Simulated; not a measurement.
# Calculated records

### Work function of Ag(110): what the settings cost and change

The cell holds 7 atoms: 7 Ag. Cell: a = 4.090 Å, b = 2.892 Å, c = 26.676 Å, α = 90.0°, β = 90.0°, γ = 90.0°. Vacuum lies along c.

```xyz
7
Lattice="4.0900 0.0000 0.0000 0.0000 2.8921 0.0000 0.0000 0.0000 26.6762" Properties=species:S:1:pos:R:3
Ag    0.0000    0.0000    9.0000
Ag    2.0450    1.4460   10.4460
Ag    0.0000    0.0000   11.8921
Ag    2.0450    1.4460   13.3381
Ag    0.0000    0.0000   14.7841
Ag    2.0450    1.4460   16.2302
Ag    0.0000    0.0000   17.6762
```

- method: plane-wave DFT, PBE, built-in PAW (and 8 further levels or steps)
- program: unnamed code
- settings of one run: metal Ag, face 110, setting PBE, built-in PAW (420 eV)
- cost: 11 runs, 44 min in all on 4 threads of Arm Neoverse N1, shared host (the runs of this entry)
- notes: The program’s warnings: xc potential rough in thin density. The ladder’s slabs use the tabulated experimental lattice constant (two decimals; a low-temperature value for the alkali metals).
- work function, PBE, built-in PAW (420 eV): 4.120 eV
- work function, LDA, built-in PAW (420 eV): 4.536 eV
- work function, RPBE, built-in PAW (420 eV): 3.922 eV
- work function, r2SCAN, built-in PAW (500 eV): 4.053 eV
- work function, LDA, norm-conserving (1170 eV): 4.539 eV
- work function, PBE, all layers relaxed: 4.122 eV
- work function, PBE with spin-orbit coupling (420 eV): 4.125 eV

PBE on the default files gives 4.12 eV, and the settings tried spread the value from 3.92 to 4.54 eV. At one geometry LDA lies 0.42 eV above PBE.

[Logs are printed without paths, hosts, clocks, repeated set-up lines and the standing remarks that a program may print on its own settings, such as how far it seeks lower states.]

[Hosts, paths, dates, database ids (printed as entryN), source tags and the programs' standing remarks are cut or masked in the printed files.]

[Maps of the electrostatic potential energy from the program leave out the sawtooth potential of an applied field or a dipole correction, so their vacuum need not be flat; planar profiles and work functions include it.]
